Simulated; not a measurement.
# 1T-BiSI bilayer, AA: gap against applied field, fitted and tested on a withheld row

System: 1T-BiSI bilayer, AA, 2 I, 2 Bi and 2 S in the cell. Cell as run: a = 4.059, b = 4.059, c = 27.826 Å, angles 90.0, 90.0, 120.0°, 6 atoms. From the study “1T-BiSI bilayer (AA) in a perpendicular field”.

Method: plane-wave DFT, PBEsol-D3(BJ), built-in PAW; response to a field along the normal, atoms held. The program's warnings: xc potential rough in thin density. Semilocal functionals give gaps that are too small, and excitons are not included. The field series itself is without spin-orbit coupling.

The smaller of the gaps on the path and on the k-mesh, counted as 0 under 0.03 eV.

Results; the value marked ? is withheld:

```
applied field (V/Å)  gap (eV)
               -0.3    1.8081
               -0.1         ?
                  0    1.6391
                0.1    1.5572
                0.5    1.2238
```

**Question.** Fit the rows given and predict the gap at applied field = -0.1 V/Å.

**Law.** A field shifts band edges to first order where they sit on different layers and to second order through mixing, so the gap is fitted as a parabola in the field. In symbols, E_g = c0 + c1 F + c2 F², with gap in eV.

**Fit.** Least squares on 4 rows gives c0 = 1.63312, c1 = -0.673904 and c2 = -0.291702.

```
applied field (V/Å)  computed      fit  computed − fit
               -0.3    1.8081  1.80904        -0.00094
                  0    1.6391  1.63312         0.00598
                0.1    1.5572  1.56281        -0.00561
                0.5    1.2238  1.22324         0.00056
```

The linear term is -0.674 eV per V/Å and the quadratic one -0.292 eV per (V/Å)².

**Prediction.** At applied field = -0.1 V/Å the law predicts 1.69759 eV. The computed value is 1.7195 eV, 0.02191 above the prediction (1.3 % of it). The row lies between fitted rows, so this is an interpolation.

So the prediction fails: the law follows the fitted rows but not this one.

Wall times in the study that this comes from, which may hold more runs than are used here (PBEsol-D3(BJ), BiSI, 6 atoms, k-mesh 12×12×1, cutoff 420 eV), all on 4 threads of Intel Xeon 6975P-C (Granite Rapids), shared host:

| run | runs | wall time |
| --- | --- | --- |
| SCF, bands and DOS | 2 | 17 s each |
| SCF and bands | 3 | 10 to 11 s each |

[Logs are printed without paths, hosts, clocks, repeated set-up lines and the standing remarks that a program may print on its own settings, such as how far it seeks lower states.]

[Hosts, paths, dates, database ids (printed as entryN), source tags and the programs' standing remarks are cut or masked in the printed files.]

[Maps of the electrostatic potential energy from the program leave out the sawtooth potential of an applied field or a dipole correction, so their vacuum need not be flat; planar profiles and work functions include it.]
